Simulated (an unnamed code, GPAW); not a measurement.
## Geometry or basis: what sets the conductance of propane-1,3-diamine between two Au chains

Aim: the conductance of propane-1,3-diamine between two Au chains after relaxation, and whether geometry, basis or functional moves it most.

Program: GPAW 26.7.0 and the unnamed code. Level of theory: unnamed-code plane waves; relaxation of the junction with the lead ends held; PAW set soft_1, in the first sound run; inputs show where later runs differ. Results are calculated unless marked as measured.

This is a report of a sequence of runs, with most program output left out.

### Step 1. Set-up

The cell holds 27 atoms: 12 Au, 10 H, 2 N and 3 C. Cell: a = 9.949 Å, b = 9.000 Å, c = 36.994 Å, α = 90.0°, β = 90.0°, γ = 90.0°. Regions: left lead, 6 atoms (6 Au); channel, 15 atoms (10 H, 2 N and 3 C); right lead, 6 atoms (6 Au). Vacuum lies along a and b. The structure is stacked along c, and the current runs across the ab planes.

### Step 2. Relaxation

Transmission follows bond lengths closely, so the atoms between the held lead ends are relaxed first, from a slightly shaken start that lets symmetry break.

File input.yaml:

```yaml
crystal:
  lattice:
    - [9.9493827941, 0.0, 0.0]
    - [0.0, 9.0, 0.0]
    - [0.0, 0.0, 36.9935562245]
  atoms:
    - { symbol: Au, position: [0.5, 0.5, 0.0351412552] }
    - { symbol: Au, position: [0.5, 0.5, 0.1054237656] }
    - { symbol: Au, position: [0.5, 0.5, 0.175706276] }
    - { symbol: Au, position: [0.5, 0.5, 0.2459887864] }
    - { symbol: Au, position: [0.5037824907, 0.5025896734, 0.3170537691] }
    - { symbol: Au, position: [0.4967369482, 0.5028900579, 0.3864174369] }
    - { symbol: H, position: [0.3349334844, 0.4132702995, 0.4329368439] }
    - { symbol: H, position: [0.3316465114, 0.5888985328, 0.4323205524] }
    - { symbol: "N", position: [0.3916271089, 0.4995143001, 0.4336461736] }
    - { symbol: H, position: [0.5381597129, 0.4020190067, 0.4658443411] }
    - { symbol: H, position: [0.5452007694, 0.5937948629, 0.4653852716] }
    - { symbol: C, position: [0.4788717119, 0.5014427486, 0.4649388734] }
    - { symbol: H, position: [0.3278098401, 0.4051896388, 0.498144814] }
    - { symbol: H, position: [0.3273286632, 0.5930260666, 0.4998617528] }
    - { symbol: C, position: [0.3901448802, 0.5042446392, 0.5000463076] }
    - { symbol: C, position: [0.4818312331, 0.4965101269, 0.5343906064] }
    - { symbol: H, position: [0.5489675401, 0.5956707959, 0.5349025376] }
    - { symbol: H, position: [0.546130275, 0.4017549761, 0.5333477194] }
    - { symbol: "N", position: [0.3980283737, 0.49909867, 0.5671650229] }
    - { symbol: H, position: [0.3378536339, 0.5955789276, 0.5660304614] }
    - { symbol: H, position: [0.3381134822, 0.4118714434, 0.5667701161] }
    - { symbol: Au, position: [0.5018447153, 0.5004389767, 0.6139905895] }
    - { symbol: Au, position: [0.5011819842, 0.4981245899, 0.6838153243] }
    - { symbol: Au, position: [0.5, 0.5, 0.7540112136] }
    - { symbol: Au, position: [0.5, 0.5, 0.824293724] }
    - { symbol: Au, position: [0.5, 0.5, 0.8945762344] }
    - { symbol: Au, position: [0.5, 0.5, 0.9648587448] }
kpoints:
  mp_grid: { grid: [1, 1, 2] }
hamiltonian:
  xc: pbe
  pseudopotentials: { kind: paw, paw: { folder: soft_1 } }
scf:
  occupations: { method: fermi_dirac, width: 0.1 }
relax:
  f_tol: 0.03
  max_steps: 80
  constraints: [{ sites: [0, 1, 2, 3, 23, 24, 25, 26] }]
```

Launch:

```
$ dft run input.yaml --threads 4 --pin off --max-ram 8192MiB --backend cpu --events-out ev --progress --plain --runs-dir out
```

Run time: 3.1 min. Hardware: 4 threads of Intel Xeon Platinum 8375C at 2.90GHz (Ice Lake), shared host; peak memory 4.8 GiB; 12 min of CPU time.

Relaxation path:

```
step  energy less that of the first step (eV)  largest force component (eV/Å)
   1                                   0.0000                          3.4657
   2                                  -0.7088                          1.1194
   3                                  -0.9622                          0.6964
   4                                  -1.1632                          0.5126
   5                                  -1.3923                          0.5968
   6                                  -1.5531                          0.4817
   7                                  -1.6474                          0.3061
   8                                  -1.6905                          0.0820
   9                                  -1.6845                          0.4693
  10                                  -1.6986                          0.0451
  11                                  -1.7027                          0.0495
  12                                  -1.7074                          0.0359
  13                                  -1.7121                          0.0746
  14                                  -1.7167                          0.0812
  15                                  -1.7188                          0.0590
  16                                  -1.7197                          0.0492
  17                                  -1.7205                          0.0264
  18                                  -1.7205                          0.0264
```

Relaxation step 9 was tried and not accepted.

The atoms that moved most (Å):

```
atom     dx      dy      dz  length
Au23  1.059  -0.304   0.215   1.122
 Au5  1.076  -0.004  -0.242   1.103
 H14  0.593   0.058   0.023   0.597
  H8  0.572   0.046  -0.012   0.574
 C15  0.568  -0.070  -0.001   0.572
 H11  0.555  -0.059  -0.052   0.561
 H17  0.535  -0.151   0.069   0.560
  N9  0.550   0.003  -0.072   0.555
```

Numbers from this step:

```
free energy         : -159480.6633 eV
smearing term TS    : 0.3605 eV
symmetry operations : 1
```

The relaxation lowered the energy of the cell by 1.72 eV.

### Step 3. Plane waves, PBE

A plane-wave run comes first: its basis does not favour the atoms, so it serves as the reference for the orbital bases.

This step: unnamed-code plane waves; Landauer transmission by layers, zero bias; PAW set soft_1 (unnamed code).

File input.yaml:

```yaml
crystal:
  lattice:
    - [9.9493827941, 0.0, 0.0]
    - [0.0, 9.0, 0.0]
    - [0.0, 0.0, 36.9935562245]
  atoms:
    - { symbol: Au, position: [0.5, 0.5, 0.0351412552] }
    - { symbol: Au, position: [0.5, 0.5, 0.1054237656] }
    - { symbol: Au, position: [0.5, 0.5, 0.175706276] }
    - { symbol: Au, position: [0.5, 0.5, 0.2459887864] }
    - { symbol: Au, position: [0.6119466196, 0.5021902201, 0.3105080283] }
    - { symbol: Au, position: [0.5282804262, 0.4998549659, 0.375576228] }
    - { symbol: H, position: [0.3810993272, 0.4122875385, 0.4312877279] }
    - { symbol: H, position: [0.3891415853, 0.5939803448, 0.4319936921] }
    - { symbol: "N", position: [0.446932673, 0.4997971336, 0.431687585] }
    - { symbol: H, position: [0.5915292225, 0.391450915, 0.4633906423] }
    - { symbol: H, position: [0.601001148, 0.5872201484, 0.4639860629] }
    - { symbol: C, position: [0.5307877342, 0.4931399089, 0.4649618687] }
    - { symbol: H, position: [0.3749284786, 0.4035268139, 0.4995298555] }
    - { symbol: H, position: [0.3869754267, 0.5994356056, 0.5004798688] }
    - { symbol: C, position: [0.4472513865, 0.4964947465, 0.500030948] }
    - { symbol: C, position: [0.5300068817, 0.4873939585, 0.5351666518] }
    - { symbol: H, position: [0.6027810897, 0.5789217495, 0.5367652997] }
    - { symbol: H, position: [0.5878745169, 0.3835567707, 0.5362568308] }
    - { symbol: "N", position: [0.4456687752, 0.4937381021, 0.5683645833] }
    - { symbol: H, position: [0.3909265748, 0.5901353509, 0.5686074861] }
    - { symbol: H, position: [0.3770847774, 0.4088963863, 0.568079197] }
    - { symbol: Au, position: [0.5257083047, 0.4822802237, 0.6244651915] }
    - { symbol: Au, position: [0.6076204801, 0.4643561377, 0.6896207905] }
    - { symbol: Au, position: [0.5, 0.5, 0.7540112136] }
    - { symbol: Au, position: [0.5, 0.5, 0.824293724] }
    - { symbol: Au, position: [0.5, 0.5, 0.8945762344] }
    - { symbol: Au, position: [0.5, 0.5, 0.9648587448] }
kpoints:
  mp_grid: { grid: [1, 1, 2] }
hamiltonian:
  xc: pbe
  pseudopotentials: { kind: paw, paw: { folder: soft_1 } }
scf:
  occupations: { method: fermi_dirac, width: 0.1 }
output:
  transmission:
    leads: [[0, 1]]
    e_range: [-2, 2]
    de: 0.025
    kmesh: [1, 1]
    reduced_basis: true
  write_potential: true
  write_density: true
  volumetric_format: npy
```

Elapsed: 1.9 min, on 4 threads; peak memory 5 GiB.

This step gave:

| Item | Value |
| --- | --- |
| free energy | -159480.6632 eV |
| lead level | 0 eV from the Fermi level |
| transmission at the Fermi level (one spin) | 0.001768 |
| open channels of the lead at the Fermi level (one spin) | 1 |
| step of the potential along the lead | 32.4 meV |
| offset of the lead | 0 Å |
| filling of the lead less its bulk value, in size | 103.1 meV |
| conductance | 0.001781 G₀ |

One spin. The transmission, zone mean by energy, zero at the Fermi level:

```
energy (eV)  transmission, zone mean
     -2.000                   0.0256
     -1.800                   0.0358
     -1.775                   0.0387
     -1.600                   0.0115
     -1.450                    0.102
     -1.400                   0.0322
     -1.200                  0.00715
     -1.125                    0.115
     -1.000                  0.00739
     -0.800                  0.00336
     -0.600                  0.00248
     -0.400                  0.00219
     -0.200                  0.00298
      0.000                  0.00177
      0.200                  0.00157
      0.400                  0.00158
      0.600                  0.00175
      0.800                  0.00211
      1.000                  0.00276
      1.200                  0.00397
      1.400                  0.00639
      1.600                   0.0120
      1.800                   0.0284
      2.000                   0.0968
```

One spin. Open channels, zone mean against energy, zero at the Fermi level:

```
energy (eV)  open channels, zone mean
     -2.000                         3
     -1.900                         3
     -1.800                         3
     -1.700                         3
     -1.600                         3
     -1.500                         3
     -1.400                         5
     -1.300                         5
     -1.200                         5
     -1.100                         6
     -1.000                         6
     -0.900                         4
     -0.800                         4
     -0.700                         4
     -0.600                         4
     -0.500                         4
     -0.400                         4
     -0.300                         4
     -0.200                         3
     -0.100                         1
      0.000                         1
      0.100                         1
      0.200                         1
      0.300                         1
      0.400                         1
      0.500                         1
      0.600                         1
      0.700                         1
      0.800                         1
      0.900                         1
      1.000                         1
      1.100                         1
      1.200                         1
      1.300                         1
      1.400                         1
      1.500                         1
      1.600                         1
      1.700                         1
      1.800                         1
      1.900                         1
      2.000                         1
```

Crystal 0, spin -, k parallel (0, 0); distinct values, listed up to 1.5 1/Å. The Im kz of the slowest decaying states by energy, zero at the Fermi level:

```
energy (eV)  decay 1 (Å⁻¹)  decay 2 (Å⁻¹)  decay 3 (Å⁻¹)  decay 4 (Å⁻¹)
     -2.000          0.620          0.706          0.706           1.43
     -1.800          0.549          0.577          0.578           1.42
     -1.600          0.381          0.381          0.465           1.40
     -1.400          0.358           1.38           1.40           1.40
     -1.200          0.195           1.36           1.38           1.38
     -1.000           1.34           1.36           1.36           1.46
     -0.800          0.352          0.352           1.32           1.34
     -0.600          0.533          0.533           1.31           1.32
     -0.400          0.645          0.645           1.29           1.30
     -0.200          0.109          0.727           1.27           1.28
      0.000          0.122          0.124          0.254          0.791
      0.200          0.197          0.198          0.343          0.844
      0.400          0.244          0.245          0.410          0.888
      0.600          0.279          0.280          0.465          0.926
      0.800          0.306          0.306          0.511          0.959
      1.000          0.326          0.327          0.551          0.988
      1.200          0.342          0.343          0.585           1.01
      1.400          0.354          0.354          0.614           1.04
      1.600          0.362          0.363          0.640           1.06
      1.800          0.367          0.367          0.663           1.05
      2.000          0.368          0.369          0.684           1.02
```

Crystal 0, spin -, k parallel (0, 0). Table of Re kz of states that move upwards by energy, zero at the Fermi level:

```
energy (eV)  channel 1 (Å⁻¹)  channel 2 (Å⁻¹)  channel 3 (Å⁻¹)  channel 4 (Å⁻¹)  channel 5 (Å⁻¹)  channel 6 (Å⁻¹)
    -2.0000           -0.693           -0.692            0.643                -                -                -
    -1.7500           -0.613           -0.613            0.678                -                -                -
    -1.5000           -0.539           -0.539            0.715                -                -                -
    -1.2500           -0.468           -0.467            0.539            0.539            0.757                -
    -1.0000           -0.397           -0.396            0.231            0.805            0.930            0.930
    -0.7500           -0.324           -0.323            0.409            0.868                -                -
    -0.5000           -0.243           -0.242            0.526            0.958                -                -
    -0.2500           -0.139           -0.137            0.611             1.17                -                -
     0.0000            0.675                -                -                -                -                -
     0.2500            0.725                -                -                -                -                -
     0.5000            0.765                -                -                -                -                -
     0.7500            0.799                -                -                -                -                -
     1.0000            0.829                -                -                -                -                -
     1.2500            0.857                -                -                -                -                -
     1.5000            0.883                -                -                -                -                -
     1.7500            0.908                -                -                -                -                -
     2.0000            0.932                -                -                -                -                -
```

The electrostatic potential energy of an electron (with the applied field's), less the Fermi level, planar mean oscillates, so the rows of the table below give means over windows of 2.37 Å about each position, cut where the curve ends. Its first 14 maxima inside the range that stand out by 2 % of the span (Å: eV): 2.7: 6.04, 5.2: 5.97, 7.7: 5.85, 10.2: 5.32, 12.6: 4.87, 14.9: 3.73, 16.6: 2.53, 17.9: 2.49, 19.1: 2.49, 20.4: 2.53, 22.0: 3.73, 24.4: 4.87, 26.8: 5.31, 29.3: 5.85. Its first 14 minima: 1.3: 4.62, 3.8: 4.59, 6.5: 4.52, 9.2: 4.23, 11.5: 3.81, 14.1: 2.97, 16.0: 2.02, 17.2: 1.66, 18.5: 1.62, 19.8: 1.66, 21.0: 2.02, 22.9: 2.97, 25.5: 3.81, 27.8: 4.22.

Electrostatic potential energy of an electron (with the applied field's), less the Fermi level, planar mean against z; means over each step:

z (Å), electrostatic potential energy of an electron (with the applied field's), less the Fermi level, planar mean (eV) and a bar from the least value:
```
     1.19       5.28 #############################
     3.56       5.26 #############################
     5.93       5.24 #############################
     8.29       5.09 ###########################
    10.67       4.58 #######################
    13.04       4.01 ##################
    15.41       2.95 ########
    17.77       2.05 
    20.14       2.19 #
    22.52       3.32 ###########
    24.89       4.30 ####################
    27.25       4.74 ########################
    29.62       5.21 ############################
    32.00       5.34 #############################
    34.37       5.40 ##############################
    36.74       5.19 ############################
```

The valence density, planar mean oscillates, so the rows of the table below give means over windows of 2.44 Å about each position, cut where the curve ends. Its first 14 maxima inside the range that stand out by 2 % of the span (Å: e/Å³): 1.3: 0.192, 3.8: 0.191, 6.5: 0.193, 9.0: 0.190, 11.5: 0.192, 13.9: 0.193, 16.0: 0.0768, 17.2: 0.0635, 18.5: 0.0631, 19.8: 0.0635, 21.0: 0.0768, 23.1: 0.193, 25.5: 0.192, 28.0: 0.190. Its first 14 minima: 2.7: 0.0140, 5.2: 0.0136, 7.8: 0.0142, 10.4: 0.0178, 12.7: 0.0191, 15.1: 0.0182, 16.6: 0.0450, 17.9: 0.0405, 19.1: 0.0403, 20.4: 0.0452, 21.9: 0.0182, 24.3: 0.0190, 26.6: 0.0180, 29.2: 0.0142.

Valence density, planar mean against z; means over each step:

z (Å), valence density, planar mean (e/Å³) and a bar from the least value:
```
     1.22      0.086 ############################
     3.66      0.086 ############################
     6.10      0.085 ############################
     8.54      0.085 ###########################
    10.98      0.088 ##############################
    13.42      0.088 ##############################
    15.86      0.047 
    18.30      0.050 ##
    20.74      0.052 ####
    23.18      0.088 #############################
    25.62      0.088 #############################
    28.06      0.087 #############################
    30.50      0.086 ############################
    32.94      0.086 ############################
    35.38      0.086 ############################
```

The largest of the program's own error estimates on the conductance is 20 %. T at the Fermi level is 0.00177; the potential still steps by 32.4 meV from one lead period to the next, more than the program accepts for a lead, so the cell is too short for a firm reference, and the program's own error estimates apply.

(Part 1 of 3 ends here.)

[Logs are printed without paths, hosts, clocks, repeated set-up lines and the standing remarks that a program may print on its own settings, such as how far it seeks lower states.]

[Hosts, paths, dates, database ids (printed as entryN), source tags and the programs' standing remarks are cut or masked in the printed files.]
